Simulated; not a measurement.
# GeCl2 (model cell, started as fluorite): following an unstable mode

Which phase does GeCl2 (model cell, started as fluorite) fall into along its unstable mode, and how much energy does it gain?

Method: DFT PBEsol, scalar-relativistic, plane waves, PAW.

The structure was built from a prototype and need not be the compound's stable phase.

## 1. Starting point

Symmetry: Fm-3m, No. 225, cubic system. The conventional cell has a = 6.490 Å, b = 6.490 Å, c = 6.490 Å, α = 90.00°, β = 90.00°, γ = 90.00°. Nearest to Ge lie 8 Cl at 2.81 Å. Nearest to Cl lie 4 Ge at 2.81 Å. Farther neighbours and most contacts between anions are not listed.

## 2. Phonons on a q mesh

The cell comes from relaxations at this level that are not shown. Stability and thermal properties need the whole zone. Linear response on a 4×4×4 q mesh gives force constants as far as a supercell of that size would, and the tensors from the zone-centre run are typed in so that the long-range dipole term is interpolated apart.

Contents of input.yaml:

```yaml
crystal:
  lattice:
    - [0.0, 3.2449479433, 3.2449479433]
    - [3.2449479433, 0.0, 3.2449479433]
    - [3.2449479433, 3.2449479433, 0.0]
  atoms:
    - { symbol: Ge, position: [0.0, 0.0, 0.0] }
    - { symbol: Cl, position: [0.25, 0.25, 0.25] }
    - { symbol: Cl, position: [0.75, 0.75, 0.75] }
kpoints:
  mp_grid: { grid: [8, 8, 8] }
hamiltonian:
  xc: pbesol
scf:
  occupations: { method: fixed }
output:
  eigenvalues: true
phonons:
  method: dfpt
  qmesh: [4, 4, 4]
  temperatures: { t_max: 1000, t_step: 50 }
  qpath:
    path:
      - [[0.0, 0.0, 0.0], [0.5, 0.0, 0.5], [0.625, 0.25, 0.625]]
      - [[0.375, 0.375, 0.75], [0.0, 0.0, 0.0], [0.5, 0.5, 0.5], [0.5, 0.25, 0.75], [0.5, 0.0, 0.5]]
    npoints: 10
  non_analytic_term:
    high_frequency_dielectric_tensor: [[6.1697, 0.0, 0.0], [0.0, 6.1697, 0.0], [0.0, 0.0, 6.1697]]
    born_effective_charges:
      - { species: Ge, tensor: [[4.0617, 0.0, 0.0], [0.0, 4.0617, 0.0], [0.0, 0.0, 4.0617]] }
      - { species: Cl, tensor: [[-2.0309, 0.0, 0.0], [0.0, -2.0309, 0.0], [0.0, 0.0, -2.0309]] }
      - { species: Cl, tensor: [[-2.0309, 0.0, 0.0], [0.0, -2.0309, 0.0], [0.0, 0.0, -2.0309]] }
    source: "zone-centre run at this cell"
```

Run with:

```console
$ dft run input.yaml --threads 4 --pin off --max-ram 7168MiB --backend cpu --events-out ev --progress --plain --runs-dir out
```

Numbers of over 12 decimals in the logs are rounded to 6 here.

Log:

```text
Warning: phonons: the dynamical matrix that this run interpolates holds no multipole term above the dipole-dipole one, and a site of this crystal is no centre of inversion, so its interpolated transverse optical and acoustic branches and sound speeds can stay off near Gamma, and the density of states and the thermodynamics with them. What a run solves at a wave vector of phonons.qpoints, Gamma apart, where the deck admits one, is free of this, and under fd what a larger phonons.supercell samples
Engine: dft, aarch64-unknown-linux-gnu
Pseudopotentials: kind: paw
Pseudopotential: Ge, paw, valence charge 14, recommended cutoff 420 eV (normal), Ge.paw
Pseudopotential: Cl, paw, valence charge 7, recommended cutoff 420 eV (normal), Cl.paw
Functional definition: PBEsol
  exchange = pbesol_x
  correlation = pbesol_c
Crystal: 3 atoms, lattice volume = 68.337 Å³
Basis set: ecut = 420 eV, 1363 PW (Γ), exchange–correlation on 64×64×64 points (8 copies of the dense FFT grid, shifted against one another)
Bands: 18, of which v1, the nominal top of the filled ones, is band 14 counted from 1 (13 counted from 0)
Symmetry: 48 space group operations
k-points: 29 of 512
Non-local potential: Ge, projectors of the file, l = 0: 2, l = 1: 2, l = 2: 3, l = 3: 1
Non-local potential: Cl, projectors of the file, l = 0: 2, l = 1: 2, l = 2: 2
PAW form: soft (Blöchl's): semilocal exchange-correlation on the pseudo side does not see the compensation charge
PAW frozen core: Ge, regenerated for the run's functional, and the local potential with it (the file was generated under x = pbe(κ = 0.804, μ = 0.219515), c = pbe(β = 0.066725))
PAW frozen core: Cl, regenerated for the run's functional, and the local potential with it (the file was generated under x = pbe(κ = 0.804, μ = 0.219515), c = pbe(β = 0.066725))
PAW one-centre angular grid: Ge, 590 points (default); XC on 64 Gauss nodes
PAW one-centre angular grid: Cl, 110 points (default); XC on 64 Gauss nodes
Initial density: superposition of atomic densities (neutral atoms: chi_scale 0, normalization atom), corrected by the library's trained network
Initial wavefunctions: pseudopotential atomic-orbital guess
Functional: x = pbesol(κ = 0.804, μ = 0.123457), c = pbesol(β = 0.046)
SCF iter   1: F=—  HF=-6377.050437 eV  |F-HF|=—  |Δ(HF+E_count)|=         —  Δρ=4.15e-3  dr2=1.77e-2  ethr=1.77e-3  ⟨swp⟩=4.2  Hψ=2157  notcnv=0  defer=30
preconditioner: auto → none  [insulator: Δε(μ)=2.343 eV  Ē_g=17.037 eV  n_scr=14 (ndim 8)  ℏωp=23.8 eV  f_vac=0.084  ε∞_Penn≈2.9]
SCF iter   2: F=—  HF=-6377.044680 eV  |F-HF|=—  |Δ(HF+E_count)|=   5.76e-3  Δρ=1.39e-3  dr2=1.40e-3  ethr=6.32e-5  ⟨swp⟩=2.2  Hψ=1064  notcnv=0  defer=51
SCF iter   3: F=—  HF=-6377.044473 eV  |F-HF|=—  |Δ(HF+E_count)|=   2.06e-4  Δρ=6.43e-4  dr2=1.56e-4  ethr=4.99e-6  ⟨swp⟩=3.0  Hψ=992  notcnv=0  defer=52
SCF iter   4: F=—  HF=-6377.044615 eV  |F-HF|=—  |Δ(HF+E_count)|=   1.41e-4  Δρ=1.67e-4  dr2=1.13e-5  ethr=5.57e-7  ⟨swp⟩=2.2  Hψ=777  notcnv=0  defer=36
SCF iter   5: F=—  HF=-6377.044627 eV  |F-HF|=—  |Δ(HF+E_count)|=   1.19e-5  Δρ=1.99e-5  dr2=1.35e-7  ethr=4.03e-8  ⟨swp⟩=2.0  Hψ=911  notcnv=0  defer=22
SCF iter   6: F=—  HF=-6377.044625 eV  |F-HF|=—  |Δ(HF+E_count)|=   1.39e-6  Δρ=3.33e-6  dr2=5.13e-9  ethr=4.83e-10  ⟨swp⟩=2.1  Hψ=774  notcnv=0
SCF iter   7: F=—  HF=-6377.044625 eV  |F-HF|=—  |Δ(HF+E_count)|=   4.81e-8  Δρ=2.65e-7  dr2=6.11e-11  ethr=1.83e-11  ⟨swp⟩=2.1  Hψ=931  notcnv=0
SCF iter   8: F=-6377.044625 eV  HF=-6377.044625 eV  |F-HF|=3.64e-12  |Δ(HF+E_count)|=  6.67e-10  Δρ=2.87e-8  dr2=6.65e-13  ethr=1.00e-12  ⟨swp⟩=9.2  Hψ=3124  notcnv=0
SCF 1 converged in 8 iterations: F = -6377.044625 eV  dr2 = 6.65e-13
  Residual-converged pass: ⟨swp⟩=1.1  Hψ=641  notcnv=0  max |occ|·‖R‖ = 6.9e-9 eV (tolerance 1.0e-8 eV)  dr2=6.65e-13  dr2_onsite=9.24e-14  max |Δocc| = 0.0e0
  greatest PAW one-centre occupation: 0.998 electrons in one spin orbital (limit 2), on the Ge atom at site 0 (counted from 0), in its partial waves of l = 2
NSCF: frozen V_eff on 29 k-points
NSCF: frozen V_eff on 59 k-points
DFPT response loops at q = (0, 0, 0) (fractional): preconditioner auto → none (the input reference at scf.mixing.eps_inf says where Resta's filter doesn't serve); β = 0.50; Broyden in place of MSR1
NSCF: frozen V_eff on 576 k-points
DFPT response loops at q = (0, 0, 0.25) (fractional): preconditioner auto → Resta (q_TF=auto, 2.351 Å⁻¹)  ε∞=5.0 (no band partly filled); β = 1.00, the filter's whole step (`scf.mixing.beta` (0.50) is not read by the response loops at its default; to damp them type it under 1.00, their step now; it binds the ground state too); Broyden in place of MSR1
NSCF: frozen V_eff on 300 k-points
DFPT response loops at q = (0, 0, -0.5) (fractional): mixed as the last ones told, above
NSCF: frozen V_eff on 328 k-points
DFPT response loops at q = (0, 0.25, 0.25) (fractional): preconditioner auto → none (the input reference at scf.mixing.eps_inf says where Resta's filter doesn't serve); β = 0.50; Broyden in place of MSR1
NSCF: frozen V_eff on 1024 k-points
DFPT response loops at q = (0, 0.25, -0.5) (fractional): preconditioner auto → Resta (q_TF=auto, 2.351 Å⁻¹)  ε∞=5.0 (no band partly filled); β = 1.00, the filter's whole step (`scf.mixing.beta` (0.50) is not read by the response loops at its default; to damp them type it under 1.00, their step now; it binds the ground state too); Broyden in place of MSR1
NSCF: frozen V_eff on 576 k-points
DFPT response loops at q = (0, 0.25, -0.25) (fractional): mixed as the last ones told, above
NSCF: frozen V_eff on 190 k-points
DFPT response loops at q = (0, -0.5, -0.5) (fractional): mixed as the last ones told, above
NSCF: frozen V_eff on 328 k-points
DFPT response loops at q = (0.25, -0.5, -0.25) (fractional): mixed as the last ones told, above
SCF converged after 8 iterations
Free energy (F): -6377.044625 eV
Harris-Foulkes:  -6377.044625 eV  (|F-HF|=3.64e-12)
Internal energy: -6377.044625 eV  (E = F + TS)
E sigma→0 (E₀):  -6377.044625 eV
Fermi energy:    4.340526 eV
--- Per-component energies (eV) ---
  E_band       = -213.437679
  E_kinetic    = 428.962926
  E_local      = -3035.208397  (includes V_loc(G=0)·N_el)
  E_nonlocal   = 470.652644
  E_hartree    = 1259.978126
  E_xc         = -285.711164
  E_vxc        = -305.593107  (∫ρ·V_xc dr)
  E_paw        = -3254.170509  (= ΣΔE_a)
  E_vpaw       = -292.208457  (= ΣTr[D̂ρ^β])
  E_aug_tail   = 0.000428  (compensation charges beyond the density's cutoff)
  E_ewald      = -1962.623480
  E_core_change = 1.074800  (= ΣΔE_core)
  E_smearing   = -0.000000  (= −TS)
  E_closure    = 0.000000  (closes the sum)
  Σ components = -6377.044625   (vs F -6377.044625, Δ=0.00e0)
--- Band table (eV; the first three rows and the last of 29) ---
  k-point 0: bands = [... 10 lower, 1.4563, 2.7795, 2.7795, 2.7795, 7.0216, 7.0216, 7.0216, 12.2606]
  k-point 1: bands = [... 10 lower, 1.4375, 2.6941, 2.6941, 3.2715, 7.1423, 7.2034, 7.2034, 12.5207]
  k-point 2: bands = [... 10 lower, 1.4080, 2.4796, 2.4796, 3.9132, 7.6927, 7.6927, 7.7331, 13.1713]
  k-point 28: bands = [... 10 lower, 1.5718, 3.5171, 3.8201, 3.9084, 8.7548, 8.7548, 8.8533, 12.2713]
--- Phonons (Γ-DFPT): 2 representative perturbations + reference (Σ response iterations 7) ---
  ASR residual: 3.256e-5 → 0.000e0 eV/Å²; symmetrization residual: 2.572e-6 eV/Å²
  ASR residual per site (eV/Å²): 1.89e-5 3.26e-5 3.26e-5
  Γ frequencies (cm⁻¹): -57.92 -57.92 -57.92 0.00 0.00 0.00 197.67 197.67 197.67
--- Phonons (arbitrary-q DFPT): 8 irreducible q on the 4×4×4 mesh ---
  q = [0.0000, 0.0000, 0.0000] (star 1, of the zone-centre solve; hermiticity 1.94e-6, symmetrization 5.32e-12): -57.92 -57.92 -57.92 -0.00 0.00 0.00 197.67 197.67 197.67
  q = [0.0000, 0.0000, 0.2500] (star 8, 2 solved perturbations on 288 of 512 k-point pairs; hermiticity 7.99e-7, symmetrization 5.76e-12): -62.03 -62.03 70.59 70.59 79.02 172.61 184.74 184.74 209.42
  q = [0.0000, 0.0000, -0.5000] (star 4, 2 solved perturbations on 150 of 512 k-point pairs; hermiticity 3.78e-6, symmetrization 3.74e-6): -72.19 -72.19 87.67 112.24 112.24 162.66 164.90 164.90 187.15
  q = [0.0000, 0.2500, 0.2500] (star 6, 4 solved perturbations in 528 linear systems a pass and spin channel, the states on 164 of 512 k-point pairs; hermiticity 6.01e-7, symmetrization 7.70e-13): -78.61 -78.61 28.10 28.10 123.14 143.31 185.60 185.60 228.26
  q = [0.0000, 0.2500, -0.5000] (star 24, 4 solved perturbations in 1600 linear systems a pass and spin channel, the states on 512 of 512 k-point pairs; hermiticity 7.22e-7, symmetrization 9.62e-9): -76.22 -61.80 59.74 85.81 88.00 138.94 165.74 173.72 220.80
  q = [0.0000, 0.2500, -0.2500] (star 12, 4 solved perturbations in 904 linear systems a pass and spin channel, the states on 288 of 512 k-point pairs; hermiticity 1.45e-6, symmetrization 4.57e-12): -76.36 -64.39 47.07 106.29 126.93 133.96 153.04 182.15 213.28
  q = [0.0000, -0.5000, -0.5000] (star 3, 4 solved perturbations in 308 linear systems a pass and spin channel, the states on 95 of 512 k-point pairs; hermiticity 7.66e-7, symmetrization 2.10e-8): -78.33 -78.33 -61.04 44.55 44.55 166.22 167.35 167.35 233.70
  q = [0.2500, -0.5000, -0.2500] (star 6, 4 solved perturbations in 502 linear systems a pass and spin channel, the states on 164 of 512 k-point pairs; hermiticity 2.13e-6, symmetrization 1.59e-6): -73.39 -37.36 19.91 87.68 87.68 137.01 137.01 180.51 227.68
  sum rule: each row above includes the acoustic sum rule's correction from the zone centre's row sums; it moved no ω² by more than (0.50 cm⁻¹)²
  mesh force constants: q→R imaginary residual 9.32e-18; ASR residual 3.256e-5 → 0.000e0 eV/Å²; symmetrization residual 3.109e-15 eV/Å²
  interpolated dispersion: 63 rows × 9 modes
  density of states and harmonic sums: on the 20×20×20 q-mesh, interpolated from the force constants of a 4×4×4 supercell (with the dipole–dipole term of supplied tensors)
  largest difference from the sums on the solved wave vectors: F 1.41e-2 eV, S 1.89e-5 and C_V 4.75e-6 eV/K
  zero-point energy: 0.057841 eV/cell   skipped modes (ω ≤ 0): 534, of them read as no rigid motion or as one in doubt: 531 (2.054e0 modes/cell left out, lowest -82.60 cm⁻¹)   left out of the sums: 2.28e-1 of the cell's modes: C_V's classical limit lies that fraction below 3 k_B per atom; for a crystal, a wire or a layer, F and S can be off by more, and a phonons.interpolated_qmesh denser along its periods is the remedy for the sampling
```

It took 2.1 min on 4 threads of Arm Neoverse V2, shared host; peak memory 1.6 GiB; 8.1 min of CPU time.

This step gave:

* gap on the k-mesh: 2.408 eV
* volume per atom: 22.78 Å³
* sum-rule residual before enforcement: 3.26e-5 eV/Å²
* lowest frequency on the path: -82.60 cm⁻¹
* point group: m-3m
* highest frequency on the path or at a solved wavevector: 233.7 cm⁻¹
* highest optical mode at the zone centre (no LO-TO term): 197.7 cm⁻¹
* lowest optical zone-centre mode: -57.92 cm⁻¹
* lowest mode on the q mesh (acoustic modes at Γ apart): -78.61 cm⁻¹

Frequencies (cm⁻¹) solved at each irreducible wavevector; negative means imaginary. Frequencies by wavevector, by row:

| q in reciprocal lattice units | star | mode 1 | mode 2 | mode 3 | mode 4 | mode 5 | mode 6 | mode 7 | mode 8 | mode 9 |
| --- | --- | --- | --- | --- | --- | --- | --- | --- | --- | --- |
| 0 0 0 | 1 | -57.9 | -57.9 | -57.9 | 0 | 0 | 0 | 197.7 | 197.7 | 197.7 |
| 0 0 0.25 | 8 | -62 | -62 | 70.6 | 70.6 | 79 | 172.6 | 184.7 | 184.7 | 209.4 |
| 0 0 -0.5 | 4 | -72.2 | -72.2 | 87.7 | 112.2 | 112.2 | 162.7 | 164.9 | 164.9 | 187.2 |
| 0 0.25 0.25 | 6 | -78.6 | -78.6 | 28.1 | 28.1 | 123.1 | 143.3 | 185.6 | 185.6 | 228.3 |
| 0 0.25 -0.5 | 24 | -76.2 | -61.8 | 59.7 | 85.8 | 88 | 138.9 | 165.7 | 173.7 | 220.8 |
| 0 0.25 -0.25 | 12 | -76.4 | -64.4 | 47.1 | 106.3 | 126.9 | 134 | 153 | 182.2 | 213.3 |
| 0 -0.5 -0.5 | 3 | -78.3 | -78.3 | -61 | 44.5 | 44.5 | 166.2 | 167.3 | 167.3 | 233.7 |
| 0.25 -0.5 -0.25 | 6 | -73.4 | -37.4 | 19.9 | 87.7 | 87.7 | 137 | 137 | 180.5 | 227.7 |

Interpolated from a 4×4×4 q mesh, with the LO-TO term (at Γ the limit along the path; where Γ stands inside the path, tables give the limit on arrival). The phonon branches at the labelled points (cm⁻¹):

```csv
point,branch 1,branch 2,branch 3,branch 4,branch 5,branch 6,branch 7,branch 8,branch 9
Γ,-58,-58,0,0,0,198,198,198,224
halfway,-79,-79,28,28,123,143,186,186,228
X,-78,-78,-61,45,45,166,167,167,234
halfway,-77,-63,-56,44,63,159,165,169,232
U,-74,-52,39,48,97,140,157,172,228
jump to K,-74,-52,39,48,97,140,157,172,228
halfway,-75,-56,34,101,103,154,172,190,209
Γ,-58,-58,0,0,0,198,198,198,224
halfway,-62,-62,71,71,79,173,185,185,209
L,-72,-72,88,112,112,163,165,165,187
halfway,-72,-59,67,88,111,140,151,177,215
W,-73,-37,20,88,88,137,137,180,228
halfway,-76,-51,-43,36,78,151,158,174,231
X,-78,-78,-61,45,45,166,167,167,234
```

The phonon branches as a text plot (rows in cm⁻¹):

```
    227 |*******************        ******              *********
    214 |                   ********      ***        ***
    201 |***                        ******   ***   **
    188 |  ******              ******    ****   ***
    174 |   *    ****  ******** ****        ****   *************
    161 |    **   *********    *             *********        ***
    148 |      * *      ** **** *                   *****   **
    135 |       *         ******                      *******
    122 |      **          **  *
    108 |    **              ****              *********
     95 |                ** *   *             **    ** *** **
     82 |   *    *      *        *          **  ***** *  *** *
     69 |              *   *      **       **        **       *
     56 |  *               ****           **           *       *
     43 |        **********    *    *    **             *   * ***
     29 | *    **               **   *   *               *  **
     16 |  ****          *        ****  *                 **
      3 |**                          ***
    -10 |                                                    *
    -23 |
    -36 |                                                ***
    -50 |           *  ****     ******   **             *   ***
    -63 |****        ***   *****  *******  ****    *****      ***
    -76 |    *************** *****             ******************
         Γ           X  U|K            Γ         L        W     X
```

Symmetry leaves 8 wavevectors to solve. The lowest mode among them, the acoustic zeros apart, lies at q = (0, 0.25, 0.25) and is imaginary, 78.6i cm⁻¹, so the energy falls along it. Between them the interpolated path dips to 83i cm⁻¹.

## 3. The mode frozen in, largest atomic shift 0 Å

The mode followed lies at q = (0, 0.25, 0.25) with frequency 78.6i cm⁻¹ and is 2-fold degenerate, the softest among the wavevectors solved. At small amplitude the distorted cell has space group no. 63 by a symmetry search on the positions. The undistorted cell that holds it gives the zero of energy on the same k mesh.

System of this step: GeCl2 (model cell, started as fluorite). The structure is cubic, space group Fm-3m (No. 225). The conventional cell has a = 6.490 Å, b = 6.490 Å, c = 6.490 Å, α = 90.00°, β = 90.00°, γ = 90.00°. Nearest to Ge lie 8 Cl at 2.81 Å. Cl has 4 Ge at 2.81 Å nearest. Farther neighbours and most contacts between anions are not listed.

Contents of input.yaml:

```yaml
crystal:
  lattice:
    - [0.0, -3.2449479433, -3.2449479433]
    - [0.0, 3.2449479433, -3.2449479433]
    - [12.9797917732, 0.0, 0.0]
  atoms:
    - { symbol: Ge, position: [0.5, 0.5, 0.75] }
    - { symbol: Ge, position: [0.5, 0.5, 0.25] }
    - { symbol: Ge, position: [0.0, 0.0, 0.5] }
    - { symbol: Ge, position: [0.0, 0.0, 0.0] }
    - { symbol: Cl, position: [0.0, 0.5, 0.875] }
    - { symbol: Cl, position: [0.0, 0.5, 0.375] }
    - { symbol: Cl, position: [0.5, 0.0, 0.625] }
    - { symbol: Cl, position: [0.5, 0.0, 0.125] }
    - { symbol: Cl, position: [0.0, 0.5, 0.125] }
    - { symbol: Cl, position: [0.0, 0.5, 0.625] }
    - { symbol: Cl, position: [0.5, 0.0, 0.875] }
    - { symbol: Cl, position: [0.5, 0.0, 0.375] }
kpoints:
  mp_grid: { grid: [6, 6, 2] }
hamiltonian:
  xc: pbesol
scf:
  occupations: { method: gaussian, width: 0.02 }
output:
  forces: true
  stress: true
  eigenvalues: true
```

Log:

```text
[...]
Crystal: 12 atoms, lattice volume = 273.346 Å³
Basis set: ecut = 420 eV, 5363 PW (Γ), exchange–correlation on 64×64×180 points (8 copies of the dense FFT grid, shifted against one another)
Bands: 68, of which v1, the nominal top of the filled ones, is band 56 counted from 1 (55 counted from 0)
Symmetry: 64 space group operations
[...]
k-points: 20 of 72
[...]
k-point 0: bands = [... 52 lower, 3.2935, 3.6860, 3.6860, 4.0560, 6.7488, 6.7488, 7.0216, 7.0216, ... 6 higher]
  k-point 1: bands = [... 52 lower, 3.5725, 3.5725, 3.5846, 3.5846, 6.8453, 6.8453, 7.0001, 7.0001, ... 6 higher]
  k-point 2: bands = [... 52 lower, 3.4847, 3.7773, 3.7773, 4.0040, 7.0939, 7.1614, 7.2766, 7.2766, ... 6 higher]
  k-point 19: bands = [... 52 lower, 4.0020, 4.0020, 4.0020, 4.0020, 7.8212, 7.8212, 7.8212, 7.8212, ... 6 higher]
[key lines of the parts left out:]
SCF converged after 7 iterations
Free energy (F): -25508.177713 eV
Fermi energy:    5.544765 eV
P = ⅓ Tr σ = -0.0070 GPa (-0.070 kbar)
```

The job ended after 3.5 s (4 threads; peak memory 0.84 GiB; 13 s of CPU time).

Numbers from this step:

- pressure: -0.007016 GPa
- energy from the undistorted cell: 0 meV/atom

At this level the gap is 2.41 eV on the k-mesh of the self-consistent run, which can miss the band edges.

[end of part 1 of 2]

[Logs are printed without paths, hosts, clocks, repeated set-up lines and the standing remarks that a program may print on its own settings, such as how far it seeks lower states.]

[Hosts, paths, dates, database ids (printed as entryN), source tags and the programs' standing remarks are cut or masked in the printed files.]
